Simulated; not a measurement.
# A ladder of settings on generalised stacking fault on (111) (glide set) of a Ge-Si solid solution (72 atoms), part 3 of 3

Aim: see how far forces, energy, pressure and gap of generalised stacking fault on (111) (glide set) of a Ge-Si solid solution (72 atoms) move when the settings change, and what each change costs. A setting counts as converged where the r.m.s. difference of forces stays under 1 % of the r.m.s. force.

Kohn-Sham DFT, PBE, PAW (set soft_2), plane waves.

The cell: 51 Ge and 21 Si. The host structure and its lattice constant were typed by rule, without a check against the phase diagram.

So far. Step 9 (A changed input): The fault in the input: a negative U (hamiltonian.hubbard.sites = [{"species": "Si", "l": "p", "u_eff": -5.0}]). The fix is to take out hamiltonian.hubbard.sites. Step 10 (Another setting: crystal.symmetry.detect = false): Forces differ from the reference by 0.001 meV/Å r.m.s., 2.0e-4 % of their size.

## (11) What each setting buys

Each row is set against the plane-wave reference (Kohn-Sham DFT, PBE, PAW (set soft_2), plane waves; r.m.s. force component 0.475 eV/Å). Energies are set beside the reference only for runs with its functional, potentials and electron count. The program adds a Pulay correction for the finite basis to its stress, so pressure follows the cutoff otherwise than in a code without one. Times are for 8 threads of AMD EPYC 9R45, shared host. The reference's time includes the DOS, ELF and grids, which some other runs skip.

| run | Δ force, r.m.s. (meV/Å) | share of r.m.s. force (%) | Δ energy (meV/atom) | Δ pressure (GPa) | Δ gap (eV) | cycles | time | host memory (GiB) |
| --- | --- | --- | --- | --- | --- | --- | --- | --- |
| reference | - | - | - | - | - | 13 | 15 s | 6.8 |
| functional revPBE | 11.1 | 2.33 | - | 1.28 | 0.0061 | 13 | 14 s | 6.8 |
| cutoff 250 eV | 20.5 | 4.32 | 886 | 0.485 | -0.0045 | 10 | 6.5 s | 3.7 |
| support functions low | 0.23 | 0.0485 | -1.06 | 0.0059 | 0 | 11 | 38 s | 2.6 |
| Γ point alone | 185 | 39.0 | 29.9 | -0.391 | 0.0368 | 12 | 6.1 s | 2.4 |
| functional r2SCAN (500 eV) | 30.6 | 6.44 | - | -2.57 | -0.0245 | 11 | 23 s | 11 |
| dispersion D3(BJ)+ATM | 63.6 | 13.4 | - | -1.70 | 0 | 13 | 14 s | 6.8 |
| crystal.symmetry.detect = false | 0.001 | 2.0e-4 | - | 0 | 0 | 13 | 14 s | 6.9 |

## (12) The reference in detail

The comparisons rest on this run, so its electronic structure is set out here.

Neighbours are counted within 2.77 Å (Ge-Ge), 2.77 Å (Ge-Si), 2.77 Å (Si-Si).

Length of the force by element and coordination:

| element | coordination | atoms | mean length of the force (eV/Å) | spread | least | most |
| --- | --- | --- | --- | --- | --- | --- |
| Ge | all | 51 | 0.605 | 0.392 | 0.146 | 1.91 |
| Ge | 3 | 5 | 1.67 | 0.174 | 1.42 | 1.91 |
| Ge | 4 | 46 | 0.489 | 0.172 | 0.146 | 0.836 |
| Si | all | 21 | 0.864 | 0.554 | 0.106 | 1.77 |
| Si | 3 | 7 | 1.61 | 0.119 | 1.48 | 1.77 |
| Si | 4 | 14 | 0.489 | 0.180 | 0.106 | 0.798 |

Löwdin charges by element and coordination (they lack the spilled electrons, 0.026 e an atom on average):

| element | coordination | atoms | mean charge (e) | spread | least | most |
| --- | --- | --- | --- | --- | --- | --- |
| Ge | all | 51 | 0.0072 | 0.0181 | -0.0483 | 0.0375 |
| Ge | 3 | 5 | -0.0178 | 0.0177 | -0.0483 | 0.0018 |
| Ge | 4 | 46 | 0.0099 | 0.0159 | -0.0353 | 0.0375 |
| Si | all | 21 | 0.0721 | 0.0166 | 0.0398 | 0.109 |
| Si | 3 | 7 | 0.0628 | 0.0123 | 0.0451 | 0.0837 |
| Si | 4 | 14 | 0.0767 | 0.0166 | 0.0398 | 0.109 |

Density of states as counts of states in windows of 1 eV (from the Fermi level), total and the larger projections:

| from (eV) | to (eV) | total | Ge p | Si p | Ge s | Si s |
| --- | --- | --- | --- | --- | --- | --- |
| -18 | -14 | 0.0 | 0.0 | 0.0 | 0.0 | 0.0 |
| -14 | -13 | 0.9 | 0.0 | 0.0 | 0.7 | 0.1 |
| -13 | -12 | 9.2 | 1.4 | 0.5 | 6.2 | 1.1 |
| -12 | -11 | 21.7 | 4.2 | 1.5 | 13.2 | 2.7 |
| -11 | -10 | 25.5 | 5.4 | 2.0 | 13.5 | 4.5 |
| -10 | -9 | 14.8 | 3.3 | 1.4 | 6.0 | 4.1 |
| -9 | -8 | 15.4 | 4.9 | 1.7 | 6.8 | 2.0 |
| -8 | -7 | 23.1 | 8.1 | 3.4 | 7.3 | 4.1 |
| -7 | -6 | 17.5 | 6.3 | 2.6 | 5.1 | 3.3 |
| -6 | -5 | 7.8 | 3.3 | 1.4 | 2.0 | 1.1 |
| -5 | -4 | 35.4 | 22.7 | 9.0 | 2.3 | 1.2 |
| -4 | -3 | 40.5 | 27.1 | 11.3 | 1.2 | 0.6 |
| -3 | -2 | 45.8 | 30.9 | 13.2 | 0.9 | 0.5 |
| -2 | -1 | 22.8 | 15.4 | 6.6 | 0.3 | 0.2 |
| -1 | 0 | 7.4 | 4.6 | 2.1 | 0.4 | 0.2 |
| 0 | 1 | 30.1 | 11.1 | 6.4 | 7.8 | 2.6 |
| 1 | 2 | 40.1 | 16.9 | 8.2 | 7.4 | 3.4 |
| 2 | 3 | 39.5 | 18.7 | 9.0 | 4.7 | 2.2 |

Between -26 and -18 eV lie 510 more states.

The levels nearest the highest filled one (over half full), pooled over k-points and spins:

| level less the highest filled one (eV) | occupation |
| --- | --- |
| -0.681 | 2 |
| -0.669 | 2 |
| -0.541 | 2 |
| -0.515 | 2 |
| -0.446 | 2 |
| 0 | 2 |
| 0.185 | 0 |
| 0.229 | 0 |
| 0.258 | 0 |
| 0.314 | 0 |
| 0.389 | 0 |
| 0.393 | 0 |

Valence density in the ca plane at fractional y = 0.000, with atoms of Si and Ge within 0.2 Å of it. It is the smooth field of the valence electrons, not physical close to the nuclei.

Ten steps, logarithmic in the rise over the least value, from '0' (0 e/Å³) to '9' (38 e/Å³), each cell a mean:
```
00111248851000000000000001599621269841000000
11111124421000000000000001377421258731000000
11000011110000000000000001222111123310000000
00000000000000000011000011111100001100000000
00000000000000001133211111111000000000000000
10000000000000001378521110111000000000000001
10000000000000001499621110011000000000000001
10000000000000001256411110010000000000000001
10000000000000001122110111110000000000000001
00000000011000011111000000000000000000000001
00000000111111123321000000000000000111000112
00000000100111248841000000000000001111111135
00000001100111259951000000000000001100111269
00000001111111136631000000000000001100111269
00000001111100011210000000000000001111111134
11100011211000000000000000010000001111100011
10111124421000000000000000122110112211000000
00111259951000000000000001366311136521000000
```
Columns run along c (16.0 Å, from fractional 0.00 to 0.82 of the cell), rows up along a (6.8 Å). Atoms in or near the plane, at fractional coordinates: Si at (0.02, 0.00), Ge at (0.14, 0.99), Si at (0.19, 0.32), Ge at (0.31, 0.31), Ge at (0.35, 0.64), Si at (0.47, 0.63), Ge at (0.52, 0.96), Ge at (0.64, 0.94), Si at (0.68, 0.27), Ge at (0.80, 0.27).

Electrostatic potential energy in the ca plane at fractional y = 0.000, with atoms of Si and Ge within 0.2 Å of it. With pseudopotentials it is smooth inside the atoms' cores, unlike the true potential.

Ten even steps from '0' (-41 eV) to '9' (11 eV), each cell a mean:
```
00058631136999999999999996300268520137999999
43478853357999999999999997422368621147999999
88899987789999999999999998755689854468999999
99999999999999999888899988888899987889999999
99999999999999998644589864578999999999999999
79999999999999997311368620038999999999999997
48999999999999997310258600017999999999999986
38999999999999998522478720038999999999999986
68999999999999998765789865578999999999999997
89999999877899987788999998899999999999999998
99999998622479864468999999999999999766899876
99999997300168731137999999999999997411488643
99999997300058630036999999999999996100178520
99999998621378742247999999999999997200278520
99999998877799976678999999999999998633688743
66789987788999999999999999988999998888899987
10268853358999999999999998755689876689999999
00048631136999999999999997422378632358999999
```
Columns run along c (16.0 Å, from fractional 0.00 to 0.82 of the cell; values clipped at the 3rd and 97th percentile), rows up along a (6.8 Å). Atoms in or near the plane, at fractional coordinates: Si at (0.02, 0.00), Ge at (0.14, 0.99), Si at (0.19, 0.32), Ge at (0.31, 0.31), Ge at (0.35, 0.64), Si at (0.47, 0.63), Ge at (0.52, 0.96), Ge at (0.64, 0.94), Si at (0.68, 0.27), Ge at (0.80, 0.27).

Forces differ by site in this geometry: Si atoms with 3 neighbours bear 1.6 eV/Å on average, against 0.49 eV/Å for those with 4. Mean Löwdin charges: Ge +0.01, Si +0.07 e. Charges this small depend on the projection, at times even in sign. Within 0.4 eV of the Fermi level the largest share is Ge s (39 % of the projected weight).

## (13) Local order

These statistics describe the geometry on which the runs were made.

Density 4.48 g/cm³, 22.08 Å³ an atom.

Pair distribution functions g(r), in bins of 0.1 Å:

| r (Å) | total | Ge-Ge | Ge-Si | Si-Si |
| --- | --- | --- | --- | --- |
| 2.15 | 0.00 | 0.00 | 0.00 | 0.00 |
| 2.25 | 0.94 | 0.19 | 1.37 | 3.33 |
| 2.35 | 0.96 | 1.21 | 0.86 | 0.00 |
| 2.45 | 9.70 | 10.70 | 8.63 | 8.78 |
| 2.55 | 0.00 | 0.00 | 0.00 | 0.00 |
| 2.65 | 0.00 | 0.00 | 0.00 | 0.00 |
| 2.75 | 0.00 | 0.00 | 0.00 | 0.00 |
| 2.85 | 0.00 | 0.00 | 0.00 | 0.00 |
| 2.95 | 0.00 | 0.00 | 0.00 | 0.00 |
| 3.05 | 0.32 | 0.11 | 0.39 | 1.25 |
| 3.15 | 0.00 | 0.00 | 0.00 | 0.00 |
| 3.25 | 0.00 | 0.00 | 0.00 | 0.00 |
| 3.35 | 0.00 | 0.00 | 0.00 | 0.00 |
| 3.45 | 0.00 | 0.00 | 0.00 | 0.00 |
| 3.55 | 0.00 | 0.00 | 0.00 | 0.00 |
| 3.65 | 0.00 | 0.00 | 0.00 | 0.00 |
| 3.75 | 0.00 | 0.00 | 0.00 | 0.00 |
| 3.85 | 0.00 | 0.00 | 0.00 | 0.00 |
| 3.95 | 12.80 | 13.00 | 12.80 | 12.10 |
| 4.05 | 0.27 | 0.24 | 0.22 | 0.71 |
| 4.15 | 0.17 | 0.06 | 0.21 | 0.67 |
| 4.25 | 0.00 | 0.00 | 0.00 | 0.00 |
| 4.35 | 0.00 | 0.00 | 0.00 | 0.00 |
| 4.45 | 0.29 | 0.24 | 0.24 | 0.87 |
| 4.55 | 0.30 | 0.23 | 0.40 | 0.27 |
| 4.65 | 8.57 | 9.07 | 8.25 | 7.23 |
| 4.75 | 0.00 | 0.00 | 0.00 | 0.00 |
| 4.85 | 0.00 | 0.00 | 0.00 | 0.00 |
| 4.95 | 0.69 | 0.43 | 0.86 | 1.39 |
| 5.05 | 0.02 | 0.00 | 0.00 | 0.23 |
| 5.15 | 0.00 | 0.00 | 0.00 | 0.00 |
| 5.25 | 0.21 | 0.17 | 0.17 | 0.63 |
| 5.35 | 0.00 | 0.00 | 0.00 | 0.00 |
| 5.45 | 0.00 | 0.00 | 0.00 | 0.00 |
| 5.55 | 2.07 | 2.29 | 1.86 | 1.85 |
| 5.65 | 0.79 | 0.74 | 0.90 | 0.54 |
| 5.75 | 0.13 | 0.03 | 0.18 | 0.53 |
| 5.85 | 0.00 | 0.00 | 0.00 | 0.00 |
| 5.95 | 0.33 | 0.16 | 0.53 | 0.32 |
| 6.05 | 3.54 | 3.67 | 3.43 | 3.28 |
| 6.15 | 1.55 | 1.74 | 1.32 | 1.53 |
| 6.25 | 0.05 | 0.08 | 0.03 | 0.00 |
| 6.35 | 0.00 | 0.00 | 0.00 | 0.00 |
| 6.45 | 0.02 | 0.02 | 0.00 | 0.14 |

Bonds by pair of elements; cutoffs follow the first minimum of g(r), held within bounds set by covalent radii, and pairs that aren't listed don't count as bonded:

| pair A-B | cutoff (Å) | bonds | mean length (Å) | spread (Å) | shortest (Å) | B about A | A about B |
| --- | --- | --- | --- | --- | --- | --- | --- |
| Ge-Ge | 2.77 | 73 | 2.42 | 0.022 | 2.28 | 2.86 | 2.86 |
| Ge-Si | 2.77 | 53 | 2.40 | 0.046 | 2.27 | 1.04 | 2.52 |
| Si-Si | 2.77 | 12 | 2.39 | 0.061 | 2.28 | 1.14 | 1.14 |

How many atoms have how many bonded neighbours:

| element | mean | 3 | 4 |
| --- | --- | --- | --- |
| Ge | 3.90 | 5 | 46 |
| Si | 3.67 | 7 | 14 |

Rings of the network by King's shortest-path rule, up to 12 atoms, one path for each pair of neighbours; H, halogens, alkali and alkaline-earth atoms are left out, and the last column divides by all other atoms, bonded or not:

| ring size (atoms) | rings | per network atom |
| --- | --- | --- |
| 6 | 114 | 1.58 |
| 8 | 11 | 0.153 |

By these cutoffs 90 % of Ge atoms have 4 and 67 % of Si atoms have 4 bonded neighbours. Rings of 6 atoms are the most common (91 % of those counted); sizes run from 6 to 8.

The surroundings of Ge54, which bears the longest force, nearest first, numbered as they follow in the input and with coordinates relative to it.

| atom | x | y | z | distance (Å) | bonds | Löwdin charge (e) | Fx | Fy | Fz (eV/Å) |
| --- | --- | --- | --- | --- | --- | --- | --- | --- | --- |
| Ge54 | 0.00 | 0.00 | 0.00 | 0.00 | 3 | 0.00 | 1.80 | 0.61 | -0.18 |
| Ge1 | -0.57 | -1.97 | 1.01 | 2.28 | 3 | 0.00 | -1.57 | -0.91 | 0.07 |
| Si11 | -0.56 | 1.98 | 1.00 | 2.29 | 3 | 0.05 | -1.59 | 0.45 | 0.34 |
| Ge53 | 0.01 | 0.00 | -2.42 | 2.42 | 4 | 0.01 | 0.22 | -0.39 | -0.14 |
| Si15 | 2.86 | 0.02 | 1.01 | 3.03 | 3 | 0.06 | -1.46 | 0.24 | 0.00 |
| Ge56 | -3.40 | -1.98 | -0.01 | 3.94 | 3 | -0.02 | 1.35 | 0.17 | 0.41 |
| Si70 | -3.40 | 1.99 | 0.01 | 3.94 | 3 | 0.05 | 1.59 | -0.66 | -0.42 |
| Si68 | 0.01 | 3.94 | -0.01 | 3.94 | 3 | 0.06 | 1.44 | -0.32 | 0.09 |
| Ge52 | -2.29 | 0.00 | -3.23 | 3.96 | 4 | 0.02 | -0.05 | 0.44 | 0.02 |
| Si32 | 0.01 | -3.97 | -0.01 | 3.97 | 3 | 0.08 | 1.68 | 0.33 | 0.02 |

The column of bonds counts only the pairs Ge-Ge within 2.77 Å, Ge-Si within 2.77 Å, Si-Si within 2.77 Å; other neighbours, such as metal atoms beside each other in a compound, aren't counted, and periodic images can show an atom twice.

## (14) Summary of results

```json
{
 "free energy per atom": "-3227.5591 eV/atom",
 "density": "4.485 g/cm³",
 "pressure": "3.276 GPa",
 "r.m.s. force component": "0.4746 eV/Å",
 "gap (highest filled to lowest empty level)": "0.1846 eV",
 "wall time of the 9 DFT runs": "2.4 min"
}
```

What this shows: No finished run tests a higher cutoff or a denser k-mesh on its own, so convergence there is open. Of the numerical variants, crystal.symmetry.detect = false (2.0e-4 %) and support functions low (0.049 %) stay within 1 % of the reference; cutoff 250 eV (4.3 %) and Γ point alone (39 %) lie over 1 %. Among the changes of functional, dispersion, potentials or spin set against this reference, dispersion D3(BJ)+ATM moves the forces most, by 64 meV/Å r.m.s. (13 %). At 72 atoms the run with support functions low takes roughly 2.5 times the time of plane waves (whose run also made extra analyses, so the like-for-like ratio is larger), in 11 SCF cycles against 13. Differences between support functions and plane waves include what basis error the plane-wave run still has.

Filled and empty levels are parted by 0.185 eV on the run's k-points; the mesh holds the band edges only if they fold onto it, so the gap at this level can be narrower or closed, while semilocal functionals tend to narrow gaps against experiment. Forces differ by site in this geometry: Si atoms with 3 neighbours bear 1.6 eV/Å on average, against 0.49 eV/Å for those with 4. By these cutoffs 90 % of Ge atoms have 4 and 67 % of Si atoms have 4 bonded neighbours.

**Limits.** The geometry was built by rule, was displaced at random and isn't relaxed at this level: its force components are 0.47 eV/Å r.m.s. The stress is far from hydrostatic: its diagonal is 0.7, 7.0, 2.2 GPa, compression counted positive. The pressure of 3.3 GPa belongs to a cell and atoms that aren't relaxed at this level.

[Logs are printed without paths, hosts, clocks, repeated set-up lines and the standing remarks that a program may print on its own settings, such as how far it seeks lower states.]

[Hosts, paths, dates, database ids (printed as entryN), source tags and the programs' standing remarks are cut or masked in the printed files.]
